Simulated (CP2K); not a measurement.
The O K edge of formamide monohydrate was computed by TDDFT (CP2K XAS_TDP, aug-cc-pVDZ, TDA) at these levels: PBEh(45%), PBEh(45%) + GW2X and PBEh(60%). The first three lines of O3 (bonded to C, takes 1 H bond) with a strength over 0.0015, energy in eV and strength:

```
run           first          second           third
  1  533.46 (0.040)  537.87 (0.002)  538.74 (0.003)
  2  532.33 (0.035)  535.66 (0.002)  537.12 (0.002)
  3  527.63 (0.036)  530.95 (0.002)  531.77 (0.002)
```

**Question.** Which run is which?

Run 1: PBEh(60%) (60 % exact exchange). Run 2: PBEh(45%) + GW2X (45 % exact exchange). Run 3: PBEh(45%) (45 % exact exchange). Self-interaction lifts the core level, so the uncorrected lines rise with the share of exact exchange. The GW2X run keeps the spacings of its parent: 3.33 eV between the first two lines in run 2, 3.32 eV in run 3. Its shift is +4.70 eV, since the Kohn–Sham level at this share of exchange lies that far above the quasiparticle level.

What the underlying runs cost (CP2K, core-level spectrum, CH5NO2, 9 atoms, basis aug-cc-pVDZ), all on 2 threads of Arm Neoverse V1, shared host:

| level | runs | wall time |
| --- | --- | --- |
| PBEh(45%), all-electron | 2 | 18 to 19 s each |
| PBEh(60%), all-electron | 1 | 58 s |

[Banner, clock and machine lines of the logs are left out without a mark of their own.]

[Logs are printed without paths, hosts, clocks, repeated set-up lines and the standing remarks that a program may print on its own settings, such as how far it seeks lower states.]

[Hosts, paths, dates, database ids (printed as entryN), source tags and the programs' standing remarks are cut or masked in the printed files.]
